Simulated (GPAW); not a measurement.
Computed results, one entry a study.

### SbBr3 monolayer: work function by functional and basis

The cell holds 8 atoms: 6 Br and 2 Sb. Cell: a = 7.205 Å, b = 7.205 Å, c = 19.307 Å, α = 90.0°, β = 90.0°, γ = 120.0°. Vacuum lies along c.

| Item | Value |
| --- | --- |
| method | GPAW, PAW setups; slab in vacuum (and 2 further levels or steps) |
| program | GPAW 26.7.0 |
| settings of one run | mode pw, cutoff 400 eV, PBE, k mesh (6, 6), fermi-dirac smearing, smearing width 0.05 eV, nbands 160, dipole on, probe 5.8 Å, vac 8 Å |
| cost | 9 runs, 1.7 h in all on 1 thread of Arm Neoverse V1, shared host (the runs of this entry) |
| notes | Work functions of a gapped slab move with the place of the Fermi level in the gap; over the runs without a planted fault the highest filled level on the mesh lies 6.55 (lcao) to 7.19 eV (vdW-DF2) under the upper vacuum level. The layer’s cell and atoms come from the relaxation; spin-orbit coupling and temperature are left out. |
| work function, both faces (Fermi level placed in the gap by the smearing) | 5.37 eV |
| ionisation energy from the upper face (highest filled level on the mesh) | 6.82 eV |
| electron affinity from the upper face (lowest empty Kohn-Sham level on the mesh) | 4.32 eV |
| dipole along the normal | -0.00102 e Å |

With plane waves and PBE the ionisation energy from the upper face is 6.82 eV and the Kohn-Sham electron affinity 4.32 eV. The levels nearest the Fermi level on the mesh lie 2.50 eV apart, so the slab is gapped there: the smearing puts the Fermi level inside the gap, and from either face the ionisation energy is the work function plus 1.4 eV. Both are Kohn-Sham levels on the mesh, and semilocal gaps are too small, so the affinity tends to come out too large and the ionisation energy too small.

[Hosts, paths, dates, database ids (printed as entryN), source tags and the programs' standing remarks are cut or masked in the printed files.]
